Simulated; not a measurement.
# HfN/AlN/NbN: conductance against the thickness of the layer, part 5 of 7

Wanted: T(E), the conductance and its decay constant for HfN/AlN/NbN. The lower electrode is HfN rock salt(111), the upper one NbN rock salt(111); the barrier is AlN wurtzite(0001) (whole bilayers). In the first transport cell, after relaxation, the nearest pair of electrode and barrier is N–Al at 2.53 Å, at a slant, at the lower face and Nb–N at 2.09 Å, along the normal, at the upper one. All share a net of side 3.13 Å, which strains the lower electrode by -2.3 %, the upper one by +0.1 % and the barrier by +0.0 %, against typed lattice constants near PBE's. The first steps treat the bulk electrodes alone.

PBE DFT, plane waves, PAW files (the session's first sound run).

So far, transmission at the Fermi level (a spin, zone mean): step 5 (transmission over a wide range of energy) 1.3e-4. Also channels of the lower lead: step 5 1.29.

## Step 6: Conductance, atomic planes in the barrier 4, gap between the electrodes 7.01 Å

Level of this step: PBE DFT, plane waves, PAW files; ballistic transmission by layer matching between semi-infinite leads.

System of this step: HfN/AlN/NbN. The cell holds 34 atoms: 17 N, 7 Hf, 2 Al and 8 Nb. Its edges and angles: a = 3.130 Å, b = 3.130 Å, c = 57.536 Å, α = 90.0°, β = 90.0°, γ = 120.0°. Regions: left electrode, 15 atoms (8 N and 7 Hf); barrier, 4 atoms (2 N and 2 Al); right electrode, 15 atoms (8 Nb and 7 N). Vacuum lies along c.

The conductance needs T(E) within ten thermal energies of the Fermi level, on steps under 1.5 kT, and a finer mesh (30×30), since the current can rest on few wavevectors.

Input file input.yaml:

```yaml
crystal:
  lattice:
    - [3.13, 0.0, 0.0]
    - [-1.565, 2.7106595138, 0.0]
    - [0.0, 0.0, 57.5362966615]
  atoms:
    - { symbol: "N", position: [0.66666667, 0.33333333, 0.1216623315] }
    - { symbol: Hf, position: [0.0, 0.0, 0.1450419361] }
    - { symbol: "N", position: [0.33333333, 0.66666667, 0.1684215407] }
    - { symbol: Hf, position: [0.66666667, 0.33333333, 0.1918011452] }
    - { symbol: "N", position: [0.0, 0.0, 0.2151807498] }
    - { symbol: Hf, position: [0.33333333, 0.66666667, 0.2385603544] }
    - { symbol: "N", position: [0.66666667, 0.33333333, 0.2619399589] }
    - { symbol: Hf, position: [0.0, 0.0, 0.2853195635] }
    - { symbol: "N", position: [0.33333333, 0.66666667, 0.308699168] }
    - { symbol: Hf, position: [0.66666667, 0.33333333, 0.3320787726] }
    - { symbol: "N", position: [0.0, 0.0, 0.3554583772] }
    - { symbol: Hf, position: [0.33333333, 0.66666667, 0.3788379817] }
    - { symbol: "N", position: [0.66666667, 0.33333333, 0.4022175863] }
    - { symbol: Hf, position: [0.0, 0.0, 0.4255971908] }
    - { symbol: "N", position: [0.33333333, 0.66666667, 0.4460595384] }
    - { symbol: "N", position: [0.66666667, 0.33333333, 0.4878931346] }
    - { symbol: Al, position: [0.0, 0.0, 0.4768405544] }
    - { symbol: "N", position: [0.0, 0.0, 0.5316737629] }
    - { symbol: Al, position: [0.66666667, 0.33333333, 0.5214464418] }
    - { symbol: Nb, position: [0.0, 0.0, 0.5679437712] }
    - { symbol: "N", position: [0.33333333, 0.66666667, 0.5904764723] }
    - { symbol: Nb, position: [0.66666667, 0.33333333, 0.6126196412] }
    - { symbol: "N", position: [0.0, 0.0, 0.6347628101] }
    - { symbol: Nb, position: [0.33333333, 0.66666667, 0.6569059791] }
    - { symbol: "N", position: [0.66666667, 0.33333333, 0.679049148] }
    - { symbol: Nb, position: [0.0, 0.0, 0.701192317] }
    - { symbol: "N", position: [0.33333333, 0.66666667, 0.7233354859] }
    - { symbol: Nb, position: [0.66666667, 0.33333333, 0.7454786548] }
    - { symbol: "N", position: [0.0, 0.0, 0.7676218238] }
    - { symbol: Nb, position: [0.33333333, 0.66666667, 0.7897649927] }
    - { symbol: "N", position: [0.66666667, 0.33333333, 0.8119081616] }
    - { symbol: Nb, position: [0.0, 0.0, 0.8340513306] }
    - { symbol: "N", position: [0.33333333, 0.66666667, 0.8561944995] }
    - { symbol: Nb, position: [0.66666667, 0.33333333, 0.8783376685] }
kpoints:
  mp_grid: { grid: [12, 12, 1] }
scf:
  occupations: { method: fermi_dirac, width: 0.1 }
  max_iter: 150
hamiltonian:
  xc: pbe
output:
  transmission:
    kmesh: [30, 30]
    e_range: [-0.26, 0.27]
    de: 0.0375
    leads: [[6, 8], [26, 28]]
```

Launch:

```
dft run input.yaml --threads 4 --pin off --max-ram 12288MiB --backend cpu --events-out ev --progress --plain --runs-dir out
```

Numbers of over 12 decimals in the logs are rounded to 6 here.

The log of the run:

```text
[...]
Crystal: 34 atoms, lattice volume = 488.159 Å³
Basis set: ecut = 420 eV, 9493 PW (Γ)
Bands: 227, of which v1, the nominal top of the filled ones, is band 189 counted from 1 (188 counted from 0)
Symmetry: 6 space group operations
[...]
k-points: 19 of 144 (time reversal used)
[...]
SCF iter   1: F=—  HF=-154112.466688 eV  |F-HF|=—  |Δ(HF+E_count)|=         —  Δρ=3.17e-2  dr2=1.24e3  ethr=1.77e-3  ⟨swp⟩=7.8  Hψ=19807  notcnv=0  defer=17
[...]
SCF iter  15: F=-154108.910234 eV  HF=-154108.910234 eV  |F-HF|=4.22e-9  |Δ(HF+E_count)|=   3.73e-9  Δρ=6.03e-7  dr2=4.37e-9  ethr=2.65e-11  ⟨swp⟩=13.2  Hψ=14178  notcnv=0
SCF 1 converged in 15 iterations: F = -154108.910234 eV  dr2 = 4.37e-9
[...]
transmission: 386 of 3822 steps passed
transmission: 768 of 3822 steps passed
[...]
transmission: 3822 of 3822 steps passed
SCF converged after 15 iterations
Free energy (F): -154108.910234 eV
[...]
Internal energy: -154108.432345 eV  (E = F + TS)
E sigma→0 (E₀):  -154108.671290 eV
Entropy (-TS):   -0.477889 eV (-14.056 meV/atom)
Fermi energy:    14.193936 eV
[...]
--- Band table (eV; the first three rows and the last of 19) ---
  k-point 0: bands = [... 185 lower, 13.4823, 13.6970, 13.7453, 13.7453, 13.9366, 13.9829, 13.9829, 14.1603, ... 34 higher]
  k-point 1: bands = [... 185 lower, 13.5210, 13.6138, 13.7678, 13.8780, 13.8893, 13.9846, 14.0436, 14.1733, ... 34 higher]
  k-point 2: bands = [... 185 lower, 13.4739, 13.7676, 13.8275, 13.8298, 13.9810, 14.0689, 14.2255, 14.2812, ... 34 higher]
  k-point 18: bands = [... 185 lower, 13.9884, 14.3498, 14.6477, 14.6674, 14.7733, 15.1212, 15.1446, 15.1501, ... 34 higher]
--- Transmission ---
  basis      : 73 plane waves across, 42 finite elements along
  points     : 91, standing for a mesh of 30 x 30
  filling    : by the input's occupations and mesh, since the crystals that have channels conduct as metals do. If one of these is a semiconductor, that mesh has misplaced its level
[...]
filled         : 9.3 meV under the level at which it is neutral
    channels       : 1.240000e0 a spin
    conductance    : 1.1472e15 S/m² at 300 K; may be off by some 0.0 % by where its bands' edges are placed, 3.4 % from the k-mesh, 0.5 % from the distance to neutral
    slowest decay  : 0.1590 /Å at (0.3333, 0.3000)
  crystal 1  : N1Nb1, at the sites [26, 28], period 2.5481 Å, over 17.84 Å; its Hamiltonian steps by up to 19.2 meV
[...]
filled         : 9.0 meV under the level at which it is neutral
    channels       : 1.815556e0 a spin
[...]
slowest decay  : 0.0063 /Å at (0.2667, 0.1667)
  junction   : crystal 0 to crystal 1, 16.26 to 40.47 Å
    transmission   : 2.552611e-2 a spin
    conductance    : 2.3675e13 S/m² at 300 K (2.1114e13 on every other point, 2.3517e13 on every other energy)
    error estimate : 0.7 % from the energy spacing and 0.1 % from band edges of the leads and from resonances (wavevectors taken as independent; lower de), 18.5 % from the k-mesh, 99.7 % from the steps of its leads' Hamiltonians or their offsets (lay more layers), 1.2 % from the distance to neutral
    resistance     : 4.1502e-2 Ω µm² beyond half of each lead's own
```

It took 4.3 min on 4 threads of Arm Neoverse V1, shared host; peak memory 3.2 GiB; 16 min of CPU time.

This step gave:

| Item | Value |
| --- | --- |
| free energy | -154108.9102 eV |
| Fermi energy | 14.19 eV |
| transmission at the Fermi level (a spin, zone mean) | 0.02553 |
| channels of the lower lead | 1.24 |
| channels of the upper lead | 1.816 |
| potential step in the lower lead | 79.6 meV |
| ballistic conductance of the lower lead | 1.15e15 S/m² |
| potential step in the upper lead | 19.2 meV |
| ballistic conductance of the upper lead | 1.66e15 S/m² |
| junction conductance | 2.37e13 S/m² |
| error estimates by source, in the log's order | 0.7, 0.1, 18.5, 99.7, 1.2 % |
| resistance-area product beyond the leads | 0.04150 Ω um² |

One spin. Table of transmission, zone mean by energy, zero at the Fermi level:

| energy (eV) | transmission, zone mean |
| --- | --- |
| -0.260 | 0.0180 |
| -0.223 | 0.0175 |
| -0.185 | 0.0175 |
| -0.147 | 0.0182 |
| -0.110 | 0.0204 |
| -0.072 | 0.0232 |
| -0.035 | 0.0254 |
| 0.003 | 0.0255 |
| 0.040 | 0.0255 |
| 0.077 | 0.0310 |
| 0.115 | 0.0383 |
| 0.152 | 0.0372 |
| 0.190 | 0.0453 |
| 0.228 | 0.0455 |
| 0.265 | 0.0361 |

One spin. The open channels, zone mean by energy, zero at the Fermi level:

| energy (eV) | lower lead | upper lead |
| --- | --- | --- |
| -0.260 | 1.14 | 1.8 |
| -0.223 | 1.14 | 1.83 |
| -0.185 | 1.16 | 1.84 |
| -0.147 | 1.16 | 1.87 |
| -0.110 | 1.17 | 1.90 |
| -0.072 | 1.21 | 1.82 |
| -0.035 | 1.24 | 1.83 |
| 0.003 | 1.24 | 1.82 |
| 0.040 | 1.29 | 1.86 |
| 0.077 | 1.3 | 1.82 |
| 0.115 | 1.32 | 1.84 |
| 0.152 | 1.35 | 1.86 |
| 0.190 | 1.39 | 1.88 |
| 0.228 | 1.42 | 1.90 |
| 0.265 | 1.45 | 1.89 |

Transmission over k1 and k2. At 0.0025 eV from the Fermi level.

Ten even steps from '0' (0.000) to '9' (0.248), each cell a mean:
```
000281000000641000011000000200
112691000000056521115000000231
168851000000002578621000000010
001110000000000111100000000000
000000000000000000000000000000
000000000000000000000000000000
000000000000000000000000000220
100000000000000000000000001321
163000000000000000000000018100
017510000000000000000000019200
001931000000000000000000015810
000391000000000000000000001751
100191000000000000000000000055
111231000000000000000000000002
003300000000000000000000000000
000000000000000000000000000000
000000000000000000000000000000
000000000000010000000000001000
100000000001576310000000013675
114100000051123773000000019832
000300000031000026400000019200
000110000002100000310000003100
```
Columns: k1 (b1) from -0.5 to 0.467; rows upwards: k2 (b2) from -0.5 to 0.467.

G = 2.4e13 S/m² (1/G = 0.0422 Ω µm²). The largest error estimate is 100 %, from the leads' potential steps. In the worse lead the potential repeats within 80 meV, which the program flags as too much for a lead, so G carries that doubt. By hand, Landauer's formula with T at one energy: G = (e²/h) ΣT / A = 3.874e-5 S × 0.0511 / 8.484 Å² = 2.3e13 S/m², with T summed over both spins. The printed value averages T over the Fermi window and is 1.0 times this.

## Step 7: Conductance on a fine mesh, 38 atoms

System of this step: HfN/AlN/NbN. The cell holds 38 atoms: 19 N, 7 Hf, 4 Al and 8 Nb. Its edges and angles: a = 3.130 Å, b = 3.130 Å, c = 62.540 Å, α = 90.0°, β = 90.0°, γ = 120.0°. Regions: left electrode, 15 atoms (8 N and 7 Hf); barrier, 8 atoms (4 N and 4 Al); right electrode, 15 atoms (8 Nb and 7 N). Vacuum lies along c.

Barrier layers are added or taken out in the middle, and the relaxed faces stay.

Input file input.yaml:

```yaml
crystal:
  lattice:
    - [3.13, 0.0, 0.0]
    - [-1.565, 2.7106595138, 0.0]
    - [0.0, 0.0, 62.5395754701]
  atoms:
    - { symbol: "N", position: [0.66666667, 0.33333333, 0.1119291256] }
    - { symbol: Hf, position: [0.0, 0.0, 0.1334383197] }
    - { symbol: "N", position: [0.33333333, 0.66666667, 0.1549475137] }
    - { symbol: Hf, position: [0.66666667, 0.33333333, 0.1764567078] }
    - { symbol: "N", position: [0.0, 0.0, 0.1979659018] }
    - { symbol: Hf, position: [0.33333333, 0.66666667, 0.2194750958] }
    - { symbol: "N", position: [0.66666667, 0.33333333, 0.2409842899] }
    - { symbol: Hf, position: [0.0, 0.0, 0.2624934839] }
    - { symbol: "N", position: [0.33333333, 0.66666667, 0.2840026779] }
    - { symbol: Hf, position: [0.66666667, 0.33333333, 0.305511872] }
    - { symbol: "N", position: [0.0, 0.0, 0.327021066] }
    - { symbol: Hf, position: [0.33333333, 0.66666667, 0.3485302601] }
    - { symbol: "N", position: [0.66666667, 0.33333333, 0.3700394541] }
    - { symbol: Hf, position: [0.0, 0.0, 0.3915486481] }
    - { symbol: "N", position: [0.33333333, 0.66666667, 0.410373971] }
    - { symbol: "N", position: [0.66666667, 0.33333333, 0.4488608041] }
    - { symbol: Al, position: [0.0, 0.0, 0.4386924502] }
    - { symbol: "N", position: [0.0, 0.0, 0.4891389032] }
    - { symbol: Al, position: [0.66666667, 0.33333333, 0.4791255471] }
    - { symbol: "N", position: [0.66666667, 0.33333333, 0.5293962719] }
    - { symbol: Al, position: [0.0, 0.0, 0.5194081622] }
    - { symbol: "N", position: [0.0, 0.0, 0.5691407064] }
    - { symbol: Al, position: [0.66666667, 0.33333333, 0.5597315894] }
    - { symbol: Nb, position: [0.0, 0.0, 0.6025090486] }
    - { symbol: "N", position: [0.33333333, 0.66666667, 0.6232390929] }
    - { symbol: Nb, position: [0.66666667, 0.33333333, 0.6436107684] }
    - { symbol: "N", position: [0.0, 0.0, 0.6639824439] }
    - { symbol: Nb, position: [0.33333333, 0.66666667, 0.6843541194] }
    - { symbol: "N", position: [0.66666667, 0.33333333, 0.7047257949] }
    - { symbol: Nb, position: [0.0, 0.0, 0.7250974704] }
    - { symbol: "N", position: [0.33333333, 0.66666667, 0.7454691459] }
    - { symbol: Nb, position: [0.66666667, 0.33333333, 0.7658408214] }
    - { symbol: "N", position: [0.0, 0.0, 0.7862124969] }
    - { symbol: Nb, position: [0.33333333, 0.66666667, 0.8065841724] }
    - { symbol: "N", position: [0.66666667, 0.33333333, 0.8269558479] }
    - { symbol: Nb, position: [0.0, 0.0, 0.8473275234] }
    - { symbol: "N", position: [0.33333333, 0.66666667, 0.8676991989] }
    - { symbol: Nb, position: [0.66666667, 0.33333333, 0.8880708744] }
kpoints:
  mp_grid: { grid: [12, 12, 1] }
scf:
  occupations: { method: fermi_dirac, width: 0.1 }
  max_iter: 150
hamiltonian:
  xc: pbe
output:
  transmission:
    kmesh: [30, 30]
    e_range: [-0.26, 0.27]
    de: 0.0375
    leads: [[6, 8], [30, 32]]
```

The log of the run:

```text
[...]
Crystal: 38 atoms, lattice volume = 530.609 Å³
Basis set: ecut = 420 eV, 10289 PW (Γ)
Bands: 236, of which v1, the nominal top of the filled ones, is band 197 counted from 1 (196 counted from 0)
Symmetry: 6 space group operations
[...]
k-points: 19 of 144 (time reversal used)
[...]
SCF iter   1: F=—  HF=-155961.413894 eV  |F-HF|=—  |Δ(HF+E_count)|=         —  Δρ=3.17e-2  dr2=1.63e3  ethr=1.77e-3  ⟨swp⟩=8.2  Hψ=20766  notcnv=0  defer=11
[...]
SCF iter  15: F=-155957.409826 eV  HF=-155957.409826 eV  |F-HF|=6.90e-9  |Δ(HF+E_count)|=   6.14e-9  Δρ=7.01e-7  dr2=7.38e-9  ethr=2.54e-11  ⟨swp⟩=13.5  Hψ=15516  notcnv=0
SCF 1 converged in 15 iterations: F = -155957.409826 eV  dr2 = 7.38e-9
[...]
transmission: 440 of 4368 steps passed
transmission: 876 of 4368 steps passed
[...]
transmission: 4368 of 4368 steps passed
SCF converged after 15 iterations
Free energy (F): -155957.409826 eV
[...]
Internal energy: -155956.932027 eV  (E = F + TS)
E sigma→0 (E₀):  -155957.170927 eV
Entropy (-TS):   -0.477798 eV (-12.574 meV/atom)
Fermi energy:    13.740944 eV
[...]
--- Band table (eV; the first three rows and the last of 19) ---
  k-point 0: bands = [... 193 lower, 13.0291, 13.2474, 13.2922, 13.2922, 13.4831, 13.5299, 13.5299, 13.7074, ... 35 higher]
  k-point 1: bands = [... 193 lower, 13.0687, 13.1604, 13.3147, 13.4266, 13.4362, 13.5315, 13.5900, 13.7219, ... 35 higher]
  k-point 2: bands = [... 193 lower, 13.0200, 13.3145, 13.3747, 13.3783, 13.5279, 13.6154, 13.7721, 13.8282, ... 35 higher]
  k-point 18: bands = [... 193 lower, 13.5352, 13.8941, 14.1941, 14.2142, 14.3172, 14.6689, 14.6919, 14.6970, ... 35 higher]
--- Transmission ---
  basis      : 73 plane waves across, 48 finite elements along
  points     : 91, standing for a mesh of 30 x 30
[...]
filled         : 9.2 meV under the level at which it is neutral
    channels       : 1.240000e0 a spin
[...]
slowest decay  : 0.1590 /Å at (0.3333, 0.3000)
[...]
filled         : 8.4 meV under the level at which it is neutral
    channels       : 1.815556e0 a spin
[...]
slowest decay  : 0.0063 /Å at (0.2667, 0.1667)
  junction   : crystal 0 to crystal 1, 16.26 to 45.22 Å
    transmission   : 1.319848e-4 a spin
[...]
resistance     : 8.5859e0 Ω µm² beyond half of each lead's own
```

Wall time 4.9 min (4 threads); peak memory 3.6 GiB; 19 min of CPU time.

Numbers from this step:

| Item | Value |
| --- | --- |
| free energy | -155957.4098 eV |
| Fermi energy | 13.74 eV |
| transmission at the Fermi level (a spin, zone mean) | 1.32e-4 |
| potential step in the lower lead | 79.4 meV |
| potential step in the upper lead | 17.6 meV |
| junction conductance | 1.16e11 S/m² |
| error estimates by source, in the log's order | 0.3, 0.9, 14.3, 85.9, 1 % |
| resistance-area product beyond the leads | 8.586 Ω um² |

One spin. Transmission, zone mean against energy, zero at the Fermi level:

| energy (eV) | transmission, zone mean |
| --- | --- |
| -0.260 | 1.5e-4 |
| -0.223 | 1.5e-4 |
| -0.185 | 1.5e-4 |
| -0.147 | 1.4e-4 |
| -0.110 | 1.5e-4 |
| -0.072 | 1.4e-4 |
| -0.035 | 1.3e-4 |
| 0.003 | 1.3e-4 |
| 0.040 | 1.2e-4 |
| 0.077 | 1.2e-4 |
| 0.115 | 1.2e-4 |
| 0.152 | 1.2e-4 |
| 0.190 | 1.4e-4 |
| 0.228 | 1.5e-4 |
| 0.265 | 1.2e-4 |

One spin. Table of open channels, zone mean by energy, zero at the Fermi level:

| energy (eV) | lower lead | upper lead |
| --- | --- | --- |
| -0.260 | 1.14 | 1.8 |
| -0.223 | 1.14 | 1.83 |
| -0.185 | 1.16 | 1.84 |
| -0.147 | 1.16 | 1.87 |
| -0.110 | 1.17 | 1.90 |
| -0.072 | 1.21 | 1.82 |
| -0.035 | 1.24 | 1.83 |
| 0.003 | 1.24 | 1.82 |
| 0.040 | 1.29 | 1.86 |
| 0.077 | 1.3 | 1.82 |
| 0.115 | 1.32 | 1.84 |
| 0.152 | 1.35 | 1.86 |
| 0.190 | 1.39 | 1.86 |
| 0.228 | 1.42 | 1.90 |
| 0.265 | 1.45 | 1.89 |

Transmission over k1 and k2. At 0.0025 eV from the Fermi level.

Ten even steps from '_' (0.00 × 1e-3) to '@' (1.91 × 1e-3), each cell a mean:
```
________..________________..____________--__________..::____
____..----________________..----________@@..________..++++__
____::==--..________________..----::____::..____________--__
______________________________..____________________________
____________________________________________________________
____________________________________________________________
____________________________________________________..====__
______________________________________________________----__
____________________________________________________..______
____::::__________________......____________________--______
______++::__..____________........______________....--==____
______..==__________________........__________________--..__
________..______________________________________________..__
____________________________________________________________
____####..__________________________________________________
______....__________________________________________________
____________________________________________________________
______________________________..____________________________
____..____________....____::--::__________________..::--::__
____##--__________..@@______..==--..________________--==..__
______++..________..++____________..________________..______
____________________________________________________________
```
Columns: k1 (b1) from -0.5 to 0.467; rows upwards: k2 (b2) from -0.5 to 0.467.

G = 1.2e11 S/m² (1/G = 8.59 Ω µm²), 0.0049 times the step before of this kind. The largest error estimate is 86 %, from the leads' potential steps. In the worse lead the potential repeats within 79 meV, which the program flags as too much for a lead, so G carries that doubt.

(Part 5 of 7 ends here.)

[Logs are printed without paths, hosts, clocks, repeated set-up lines and the standing remarks that a program may print on its own settings, such as how far it seeks lower states.]

[Hosts, paths, dates, database ids (printed as entryN), source tags and the programs' standing remarks are cut or masked in the printed files.]
